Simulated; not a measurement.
**I(V) of Zn(0001) / 4.5 Å vacuum / Pt(111)**

How does Zn(0001) / 4.5 Å vacuum / Pt(111) conduct as the bias rises, and where does the voltage fall?

Main program and level: unnamed code; plane-wave DFT, PBE, PAW files; density and current solved under bias between two reservoirs (Landauer), atoms on ideal sites; PAW set soft_1, in the first sound run; inputs show where later runs differ.

## (1) The starting structure

The cell holds 20 atoms: 10 Zn and 10 Pt. Its edges and angles: a = 2.665 Å, b = 2.665 Å, c = 62.829 Å, α = 90.0°, β = 90.0°, γ = 120.0°. It derives from Zn and Pt. Regions: left lead, 10 atoms (10 Zn); right lead, 10 atoms (10 Pt). Vacuum lies along c.

## (2) Under bias

The density is solved on a 8×8 mesh with one point along the slab's normal, since vacuum closes the cell; the transmission takes a finer 18×18 mesh, because tunnelling weighs small parts of the zone. The current is taken at 300 K, and the energy step of 0.036 eV resolves that Fermi function; the density is filled with the wider smearing of 0.1 eV, which the coarser mesh needs. The outer part of each lead acts as a reservoir. Both signs of the bias are run because the two electrodes differ.

File input.yaml:

```yaml
crystal:
  lattice:
    - [2.6648, 0.0, 0.0]
    - [-1.3324, 2.307784496, 0.0]
    - [0.0, 0.0, 62.8289629446]
  atoms:
    - { symbol: Zn, position: [0.3333333333, 0.6666666667, 0.1114135849] }
    - { symbol: Zn, position: [0.6666666667, 0.3333333333, 0.1507799836] }
    - { symbol: Zn, position: [0.3333333333, 0.6666666667, 0.1901463822] }
    - { symbol: Zn, position: [0.6666666667, 0.3333333333, 0.2295127808] }
    - { symbol: Zn, position: [0.3333333333, 0.6666666667, 0.2688791794] }
    - { symbol: Zn, position: [0.6666666667, 0.3333333333, 0.308245578] }
    - { symbol: Zn, position: [0.3333333333, 0.6666666667, 0.3476119766] }
    - { symbol: Zn, position: [0.6666666667, 0.3333333333, 0.3869783753] }
    - { symbol: Zn, position: [0.3333333333, 0.6666666667, 0.4263447739] }
    - { symbol: Zn, position: [0.6666666667, 0.3333333333, 0.4657111725] }
    - { symbol: Pt, position: [0.6666666667, 0.3333333333, 0.5373341914] }
    - { symbol: Pt, position: [0.0, 0.0, 0.5763622162] }
    - { symbol: Pt, position: [0.3333333333, 0.6666666667, 0.6153902411] }
    - { symbol: Pt, position: [0.6666666667, 0.3333333333, 0.6544182659] }
    - { symbol: Pt, position: [0.0, 0.0, 0.6934462908] }
    - { symbol: Pt, position: [0.3333333333, 0.6666666667, 0.7324743157] }
    - { symbol: Pt, position: [0.6666666667, 0.3333333333, 0.7715023405] }
    - { symbol: Pt, position: [0.0, 0.0, 0.8105303654] }
    - { symbol: Pt, position: [0.3333333333, 0.6666666667, 0.8495583902] }
    - { symbol: Pt, position: [0.6666666667, 0.3333333333, 0.8885864151] }
kpoints:
  mp_grid: { grid: [8, 8, 1] }
hamiltonian:
  xc: pbe
  pseudopotentials: { kind: paw, paw: { folder: soft_1 } }
scf:
  occupations: { method: fermi_dirac, width: 0.1 }
  max_iter: 80
output:
  current_voltage:
    leads: [[4, 6], [14, 15]]
    bias: [0.3, -0.3, 0.6, -0.6]
    kmesh: [18, 18]
    de: 0.036
    electrode_ends: [9, 10]
  write_potential: true
  write_density: true
  volumetric_format: npy
  elf: true
```

On the command line:

```sh
dft run input.yaml --threads 4 --pin off --max-ram 15360MiB --backend cpu --events-out ev --progress --plain --runs-dir out
```

Numbers of over 12 decimals in the logs are rounded to 6 here.

Log:

```text
Engine: dft, aarch64-unknown-linux-gnu
Pseudopotentials: kind: paw
Pseudopotential: Zn, paw, valence charge 12, recommended cutoff 420 eV (normal), soft_1/Zn.paw
Pseudopotential: Pt, paw, valence charge 18, recommended cutoff 420 eV (normal), soft_1/Pt.paw
Functional definition: PBE
  parameter kappa = 0.804
  parameter beta = 0.066725
  exchange = pbe_x(kappa = kappa, mu = beta*pi^2/3)
  correlation = pbe_c(beta = beta)
Crystal: 20 atoms, lattice volume = 386.385 Å³
Basis set: ecut = 420 eV, 7703 PW (Γ)
Bands: 180, of which v1, the nominal top of the filled ones, is band 150 counted from 1 (149 counted from 0)
Symmetry: 6 space group operations
Space group: P3m1 (ITA 156), of the structure as read, at distance tolerance 7.3e-5 Å
k-points: 10 of 64 (time reversal used)
Non-local potential: Zn, projectors of the file, l = 0: 2, l = 1: 2, l = 2: 3, l = 3: 1
Non-local potential: Pt, projectors of the file, l = 0: 3, l = 1: 2, l = 2: 2, l = 3: 1
PAW form: soft (Blöchl's): semilocal exchange-correlation on the pseudo side does not see the compensation charge
PAW one-centre angular grid: Zn, 590 points (default); XC on 64 Gauss nodes
PAW one-centre angular grid: Pt, 590 points (default); XC on 64 Gauss nodes
Initial wavefunctions: pseudopotential atomic-orbital guess
Functional: x = pbe(κ = 0.804, μ = 0.219515), c = pbe(β = 0.066725)
SCF iter   1: F=—  HF=-158439.745446 eV  |F-HF|=—  |Δ(HF+E_count)|=         —  Δρ=6.30e-2  dr2=7.09e1  ethr=3.10e-3  ⟨swp⟩=8.2  Hψ=8412  notcnv=0  defer=58
preconditioner: auto → LDOS  [metal: Δε(μ)=0.032 eV  Ē_g=9.059 eV  σ=0.100 eV  W_gap=0.08  n_scr=52 (ndim 8)  ℏωp=28.0 eV  f_vac=0.197  D(μ)=18.91/eV (n_scr^D=208)  β→1.0]
SCF iter   2: F=—  HF=-158440.910801 eV  |F-HF|=—  |Δ(HF+E_count)|=    1.17e0  Δρ=7.69e-2  dr2=8.10e1  ethr=3.10e-3  ⟨swp⟩=3.1  Hψ=4238  notcnv=0  defer=118
SCF iter   3: F=—  HF=-158435.342353 eV  |F-HF|=—  |Δ(HF+E_count)|=    5.57e0  Δρ=9.59e-3  dr2=6.37e0  ethr=3.10e-3  ⟨swp⟩=2.2  Hψ=3480  notcnv=0  defer=114
SCF iter   4: F=—  HF=-158435.257757 eV  |F-HF|=—  |Δ(HF+E_count)|=   8.46e-2  Δρ=9.00e-3  dr2=5.54e0  ethr=2.12e-3  ⟨swp⟩=2.0  Hψ=2216  notcnv=0  defer=114
SCF iter   5: F=—  HF=-158435.239770 eV  |F-HF|=—  |Δ(HF+E_count)|=   1.80e-2  Δρ=3.65e-3  dr2=1.97e0  ethr=1.85e-3  ⟨swp⟩=1.3  Hψ=1766  notcnv=0  defer=114
SCF iter   6: F=—  HF=-158435.233267 eV  |F-HF|=—  |Δ(HF+E_count)|=   6.50e-3  Δρ=8.38e-4  dr2=2.77e-2  ethr=6.57e-4  ⟨swp⟩=1.9  Hψ=1894  notcnv=0  defer=114
SCF iter   7: F=—  HF=-158435.227370 eV  |F-HF|=—  |Δ(HF+E_count)|=   5.90e-3  Δρ=2.35e-4  dr2=4.33e-3  ethr=9.25e-6  ⟨swp⟩=2.0  Hψ=2735  notcnv=0  defer=114
SCF iter   8: F=—  HF=-158435.227449 eV  |F-HF|=—  |Δ(HF+E_count)|=   7.92e-5  Δρ=1.17e-4  dr2=2.78e-4  ethr=1.44e-6  ⟨swp⟩=1.6  Hψ=1797  notcnv=0  defer=114
SCF iter   9: F=—  HF=-158435.227465 eV  |F-HF|=—  |Δ(HF+E_count)|=   1.58e-5  Δρ=5.74e-5  dr2=1.17e-4  ethr=9.26e-8  ⟨swp⟩=2.0  Hψ=2606  notcnv=0  defer=114
SCF iter  10: F=—  HF=-158435.227461 eV  |F-HF|=—  |Δ(HF+E_count)|=   4.24e-6  Δρ=2.44e-5  dr2=1.13e-5  ethr=3.89e-8  ⟨swp⟩=1.9  Hψ=1870  notcnv=0  defer=114
SCF iter  11: F=—  HF=-158435.228093 eV  |F-HF|=—  |Δ(HF+E_count)|=   6.32e-4  Δρ=1.15e-5  dr2=2.97e-6  ethr=3.75e-9  ⟨swp⟩=1.9  Hψ=2351  notcnv=0  defer=114
SCF iter  12: F=—  HF=-158435.228093 eV  |F-HF|=—  |Δ(HF+E_count)|=   6.44e-8  Δρ=4.68e-6  dr2=5.61e-7  ethr=9.91e-10  ⟨swp⟩=2.0  Hψ=2305  notcnv=0  defer=114
SCF iter  13: F=-158435.228093 eV  HF=-158435.228093 eV  |F-HF|=3.22e-8  |Δ(HF+E_count)|=   8.35e-9  Δρ=1.22e-6  dr2=3.91e-8  ethr=3.33e-11  ⟨swp⟩=14.1  Hψ=8508  notcnv=0
SCF 1 converged in 13 iterations: F = -158435.228093 eV  dr2 = 3.91e-8
  greatest PAW one-centre occupation: 1.000 electrons in one spin orbital (limit 2), on the Pt atom at site 17 (counted from 0), in its partial waves of l = 0
bias +0 V, iteration  1: dr2 2.15e-1 eV, mean Fermi level 12.3114 eV
bias +0 V, iteration  2: dr2 4.84e-3 eV, mean Fermi level 12.3055 eV
bias +0 V, iteration  3: dr2 2.54e-3 eV, mean Fermi level 12.3080 eV
bias +0 V, iteration  4: dr2 3.56e-4 eV, mean Fermi level 12.3069 eV
bias +0 V, iteration  5: dr2 4.37e-5 eV, mean Fermi level 12.3070 eV
bias +0 V, iteration  6: dr2 4.68e-6 eV, mean Fermi level 12.3070 eV
bias +0 V, iteration  7: dr2 5.13e-7 eV, mean Fermi level 12.3071 eV
bias +0 V, iteration  8: dr2 9.53e-8 eV, mean Fermi level 12.3071 eV
bias +0.3 V, iteration  1: dr2 4.61e1 eV, mean Fermi level 12.4152 eV
bias +0.3 V, iteration  2: dr2 1.35e1 eV, mean Fermi level 12.3594 eV
bias +0.3 V, iteration  3: dr2 3.60e-2 eV, mean Fermi level 12.3118 eV
bias +0.3 V, iteration  4: dr2 1.88e-3 eV, mean Fermi level 12.3083 eV
bias +0.3 V, iteration  5: dr2 4.79e-5 eV, mean Fermi level 12.3080 eV
bias +0.3 V, iteration  6: dr2 2.62e-5 eV, mean Fermi level 12.3084 eV
bias +0.3 V, iteration  7: dr2 1.57e-6 eV, mean Fermi level 12.3083 eV
bias +0.3 V, iteration  8: dr2 3.21e-7 eV, mean Fermi level 12.3083 eV
bias +0.3 V, iteration  9: dr2 6.49e-8 eV, mean Fermi level 12.3083 eV
bias -0.3 V, iteration  1: dr2 1.12e-3 eV, mean Fermi level 12.3063 eV
bias -0.3 V, iteration  2: dr2 2.54e-4 eV, mean Fermi level 12.3059 eV
bias -0.3 V, iteration  3: dr2 3.08e-5 eV, mean Fermi level 12.3065 eV
bias -0.3 V, iteration  4: dr2 2.45e-6 eV, mean Fermi level 12.3064 eV
bias -0.3 V, iteration  5: dr2 1.51e-6 eV, mean Fermi level 12.3065 eV
bias -0.3 V, iteration  6: dr2 5.61e-7 eV, mean Fermi level 12.3065 eV
bias -0.3 V, iteration  7: dr2 1.17e-7 eV, mean Fermi level 12.3065 eV
bias -0.3 V, iteration  8: dr2 2.59e-8 eV, mean Fermi level 12.3065 eV
bias +0.6 V, iteration  1: dr2 4.68e-3 eV, mean Fermi level 12.3078 eV
bias +0.6 V, iteration  2: dr2 2.52e-3 eV, mean Fermi level 12.3093 eV
bias +0.6 V, iteration  3: dr2 3.31e-4 eV, mean Fermi level 12.3091 eV
bias +0.6 V, iteration  4: dr2 1.15e-4 eV, mean Fermi level 12.3093 eV
bias +0.6 V, iteration  5: dr2 8.57e-6 eV, mean Fermi level 12.3093 eV
bias +0.6 V, iteration  6: dr2 5.69e-6 eV, mean Fermi level 12.3093 eV
bias +0.6 V, iteration  7: dr2 1.28e-6 eV, mean Fermi level 12.3093 eV
bias +0.6 V, iteration  8: dr2 7.27e-8 eV, mean Fermi level 12.3093 eV
bias -0.6 V, iteration  1: dr2 2.39e-2 eV, mean Fermi level 12.3064 eV
bias -0.6 V, iteration  2: dr2 4.22e-3 eV, mean Fermi level 12.3047 eV
bias -0.6 V, iteration  3: dr2 3.75e-4 eV, mean Fermi level 12.3063 eV
bias -0.6 V, iteration  4: dr2 3.13e-5 eV, mean Fermi level 12.3059 eV
bias -0.6 V, iteration  5: dr2 2.38e-6 eV, mean Fermi level 12.3061 eV
bias -0.6 V, iteration  6: dr2 1.12e-6 eV, mean Fermi level 12.3061 eV
bias -0.6 V, iteration  7: dr2 5.24e-7 eV, mean Fermi level 12.3061 eV
bias -0.6 V, iteration  8: dr2 7.90e-8 eV, mean Fermi level 12.3061 eV
transmission: 138 of 1369 steps passed
transmission: 274 of 1369 steps passed
[...]
transmission: 1406 of 1406 steps passed
WARN: The output density's exchange-correlation potential varies sharply where the density is thin. Do not read a vacuum level from v_tot or v_xc, or from such a field of the output density. On a cell that repeats whose density bears no net charge and no dipole along the vacuum's axis use v_es (v_loc + v_h of the components); under efield.dipole_correction with no amplitude use v_es + v_field, which holds any externa [...]
SCF converged after 13 iterations
Free energy (F): -158435.228093 eV
Harris-Foulkes:  -158435.228093 eV  (|F-HF|=3.22e-8)
Internal energy: -158434.598174 eV  (E = F + TS)
E sigma→0 (E₀):  -158434.913134 eV
Entropy (-TS):   -0.629919 eV (-31.496 meV/atom)
Fermi energy:    12.307371 eV
--- Per-component energies (eV) ---
  E_band       = -2601.230093
  E_kinetic    = 7446.935310
  E_local      = -631472.071630  (includes V_loc(G=0)·N_el)
  E_nonlocal   = 10209.883629
  E_hartree    = 310894.741613
  E_xc         = -3110.244485
  E_vxc        = -3227.646715  (∫ρ·V_xc dr)
  E_paw        = -113798.692460  (= ΣΔE_a)
  E_vpaw       = -7347.832324  (= ΣTr[D̂ρ^β])
  E_aug_tail   = 0.008115  (compensation charges beyond the density's cutoff)
  E_ewald      = 261394.841734
  E_smearing   = -0.629919  (= −TS)
  E_closure    = 0.000000  (closes the sum)
  Σ components = -158435.228093   (vs F -158435.228093, Δ=0.00e0)
--- Band table (eV; the first three rows and the last of 10) ---
  k-point 0: bands = [... 146 lower, 11.1374, 11.2769, 11.2769, 11.4596, 11.4596, 11.6717, 11.6717, 11.7866, ... 26 higher]
  k-point 1: bands = [... 146 lower, 10.9166, 10.9653, 11.1638, 11.2245, 11.3490, 11.3839, 11.6214, 11.6469, ... 26 higher]
  k-point 2: bands = [... 146 lower, 10.9524, 11.1037, 11.2825, 11.3618, 11.5012, 11.6537, 11.7530, 11.9943, ... 26 higher]
  k-point 9: bands = [... 146 lower, 12.1970, 12.2145, 12.5792, 12.6044, 13.7207, 13.7476, 14.2472, 14.2833, ... 26 higher]
--- Current–voltage curve ---
  leads      : [4, 6] from 7.00 to 29.26 and [14, 15] from 33.76 to 55.83 Å, reservoirs outside 21.17 and 41.79
  electrodes : end at 29.26 and 33.76 Å
  density    : 202 bands, filled at a thermal energy of 1.000e-1 eV; current at 300 K
  bias (V)   current (A)   every other point   every other energy   edges, levels   drop (V)   electrons moved   misfit (meV)   iterations
        +0      0.0000e0            0.0000e0             0.0000e0        0.0000e0     +0.000            0.00e0           58.1   8
      +0.3     1.4367e-6           1.4100e-6            1.4364e-6       7.0802e-9     +0.290           4.48e-3           57.3   9
      -0.3    -1.5394e-6          -1.5793e-6           -1.5420e-6      4.0115e-10     -0.290          -4.20e-3           58.9   8
      +0.6     2.7219e-6           2.4698e-6            2.7210e-6      1.8825e-10     +0.582           9.11e-3           57.7   8
      -0.6    -3.2383e-6          -3.3153e-6           -3.2435e-6      5.0403e-10     -0.578          -8.09e-3           60.1   8
  At 0 V the conductance is 4.8909e-6 S, 7.9530e13 S/m².
```

The job ended after 8.5 min (4 threads of Arm Neoverse V1, shared host; peak memory 2.2 GiB; 29 min of CPU time).

Numbers from this step:

```
free energy                               : -158435.2281 eV
energy at zero smearing                   : -158434.9131 eV
Fermi energy                              : 12.31 eV
conductance at 0 V                        : 7.95e13 S/m²
conductance at 0 V per cell               : 0.06312 G₀
current at 0.3 V                          : 1.44e-6 A
voltage drop at 0.3 V                     : 0.2898 V
current at -0.3 V                         : -1.54e-6 A
voltage drop at -0.3 V                    : -0.2898 V
current at 0.6 V                          : 2.72e-6 A
voltage drop at 0.6 V                     : 0.5824 V
current at -0.6 V                         : -3.24e-6 A
voltage drop at -0.6 V                    : -0.5777 V
cell area                                 : 6.150 Å²
I/V at the lowest positive bias, per cell : 0.06181 G₀
```

Cell area 6.150 Å². Current through one cell, I against bias:

```csv
bias (V),"current through one cell, I (μA)"
-0.600,-3.24
-0.300,-1.54
0.000,0
0.300,1.44
0.600,2.72
```

Curves for up to five of the biases; the window between the two Fermi levels is ±V/2. The transmission per spin, zone mean by energy, zero at the mean Fermi level; read off at these points:

```csv
energy (eV),0 V,0.3 V,-0.3 V,0.6 V,-0.6 V
-0.576,-,-,-,0.0624,0.0653
-0.504,-,-,-,0.0640,0.0665
-0.396,-,0.0625,0.0655,0.0543,0.0685
-0.324,-,0.0689,0.0684,0.0545,0.0677
-0.252,0.0621,0.0546,0.0733,0.0560,0.0724
-0.180,0.0685,0.0568,0.0665,0.0550,0.0716
-0.072,0.0618,0.0608,0.0676,0.0561,0.0850
0.000,0.0630,0.0620,0.0634,0.0587,0.0679
0.072,0.0651,0.0635,0.0648,0.0621,0.0690
0.180,0.0665,0.0662,0.0667,0.0619,0.0615
0.252,0.0681,0.0677,0.0679,0.0605,0.0676
0.324,-,0.0669,0.0684,0.0586,0.0709
0.396,-,0.0672,0.0752,0.0622,0.0741
0.504,-,-,-,0.0654,0.0765
0.576,-,-,-,0.0677,0.0794
```

Table of open channels of the leads at 0 V, zone mean by energy, zero at the Fermi level:

```csv
energy (eV),channels left,channels right
-0.288,0.688,1.56
-0.252,0.725,1.58
-0.216,0.688,1.47
-0.180,0.688,1.42
-0.144,0.651,1.27
-0.108,0.651,1.24
-0.072,0.651,1.27
-0.036,0.651,1.04
0.000,0.651,1.02
0.036,0.688,1.06
0.072,0.688,1.06
0.108,0.651,0.963
0.144,0.645,0.963
0.180,0.645,0.926
0.216,0.645,0.926
0.252,0.654,0.944
0.288,0.707,0.852
```

Hartree potential energy less that at 0 V, planar mean against z:

```csv
z (Å),0.3 V (eV),-0.3 V (eV),0.6 V (eV),-0.6 V (eV)
0.0,-6.2e-4,-0.00318,-0.00194,-0.00667
2.5,0.0690,-0.0721,0.137,-0.145
5.0,0.135,-0.133,0.269,-0.266
7.5,0.151,-0.149,0.301,-0.295
10.0,0.151,-0.151,0.302,-0.299
12.5,0.150,-0.150,0.300,-0.298
15.0,0.149,-0.148,0.298,-0.296
17.5,0.147,-0.144,0.294,-0.287
20.0,0.145,-0.143,0.291,-0.284
22.5,0.144,-0.143,0.291,-0.286
25.0,0.142,-0.141,0.287,-0.281
27.5,0.145,-0.145,0.293,-0.288
30.0,0.135,-0.133,0.272,-0.263
32.5,-0.119,0.109,-0.242,0.208
35.0,-0.140,0.137,-0.281,0.270
37.5,-0.144,0.144,-0.289,0.286
40.0,-0.144,0.144,-0.289,0.287
42.5,-0.144,0.145,-0.290,0.289
45.0,-0.145,0.146,-0.290,0.291
47.5,-0.146,0.147,-0.293,0.294
50.0,-0.147,0.148,-0.295,0.297
52.5,-0.148,0.149,-0.296,0.298
55.0,-0.147,0.149,-0.296,0.298
57.5,-0.141,0.140,-0.281,0.280
60.0,-0.0789,0.0752,-0.157,0.151
62.5,-0.00974,0.00594,-0.0201,0.0116
```

Electrostatic potential energy in the ca plane at fractional y = 0.333, with atoms of Zn and Pt within 0.2 Å of it. With pseudopotentials it is smooth inside the atoms' cores, unlike the true potential.

Ten even steps from '0' (-56 eV) to '9' (17 eV), each cell a mean:
```
86446899988999743589999999731269998789998888
73004899999998510269999999510038999999999999
72003799999998400159999998400028999999999999
73114899999998520269999999510048999899999989
97557999888999865689999999853479987789998778
99889999767899988899999999987899986568997557
99999998766899999999999999998899975458987446
98889999877899988899999999987789986568997557
```
Columns run along c (16.0 Å, from fractional 0.37 to 0.63 of the cell; values clipped at the 3rd and 97th percentile), rows up along a (2.7 Å). Atoms in or near the plane, at fractional coordinates: Zn at (0.39, 0.67), Zn at (0.47, 0.67), Pt at (0.54, 0.67).

ELF in the ca plane at fractional y = 0.333, with atoms of Zn and Pt within 0.2 Å of it. It is the smooth field of the valence electrons, not physical close to the nuclei.

Ten even steps from '0' (0.00) to '9' (0.59), each cell a mean:
```
32112344434443211233200134688864344543334444
21001245666642200023200135799985334443223444
20001245677642100023200135899985334442223444
21001245555542200023200135799985334443223444
32222344333443222233200134578764345544334554
44334433322333334444200123455443356664345676
45455433222333455554200023445433357764445776
43333443323333333344200123455543356664345665
```
Columns run along c (16.0 Å, from fractional 0.37 to 0.63 of the cell), rows up along a (2.7 Å). Atoms in or near the plane, at fractional coordinates: Zn at (0.39, 0.67), Zn at (0.47, 0.67), Pt at (0.54, 0.67).

Valence density in the ca plane at fractional y = 0.333, with atoms of Zn and Pt within 0.2 Å of it. It is the smooth field of the valence electrons, not physical close to the nuclei.

Ten steps, logarithmic in the rise over the least value, from '0' (0 e/Å³) to '9' (31 e/Å³), each cell a mean:
```
12442100111100134310000001255531112221111221
14884100111001378620000001467752111111001111
25995100011001389720000001477752111110001111
14773100111001267520000001467652111111011111
12331100111100123210000001245431112221112222
01111001122100111100000000122211123432112443
01110001222100011100000000112111124432113443
01111001121100111100000000123211123432112332
```
Columns run along c (16.0 Å, from fractional 0.37 to 0.63 of the cell), rows up along a (2.7 Å). Atoms in or near the plane, at fractional coordinates: Zn at (0.39, 0.67), Zn at (0.47, 0.67), Pt at (0.54, 0.67).

The biased cycles converged, and the potential of a lead differs from one period to the next by at most 60 meV, more than the few hundredths of an eV wanted.

By hand: at 0.6 V the transmission averages 0.0585 per spin between −V/2 and V/2, so I ≈ G0 T V = 7.748×10⁻⁵ S × 0.0585 × 0.6 V = 2.7e-6 A, against 2.7e-6 A from the program's sum.

## (3) Slope of the curve

This step: plane-wave DFT, PBE, PAW files; density and current solved under bias between two reservoirs (Landauer), differences of the sweep; PAW set soft_1.

Table of dI/dV by differences by bias:

```csv
bias (V),dI/dV by differences (G0 a cell)
-0.450,0.0731
-0.150,0.0662
0.150,0.0618
0.450,0.0553
```

Rectification, by row:

```csv
|V| (V),I(+V) / |I(-V)|
0.3,0.9333
0.6,0.8405
```

(Part 1 of 2 ends here.)

[Logs are printed without paths, hosts, clocks, repeated set-up lines and the standing remarks that a program may print on its own settings, such as how far it seeks lower states.]

[Hosts, paths, dates, database ids (printed as entryN), source tags and the programs' standing remarks are cut or masked in the printed files.]
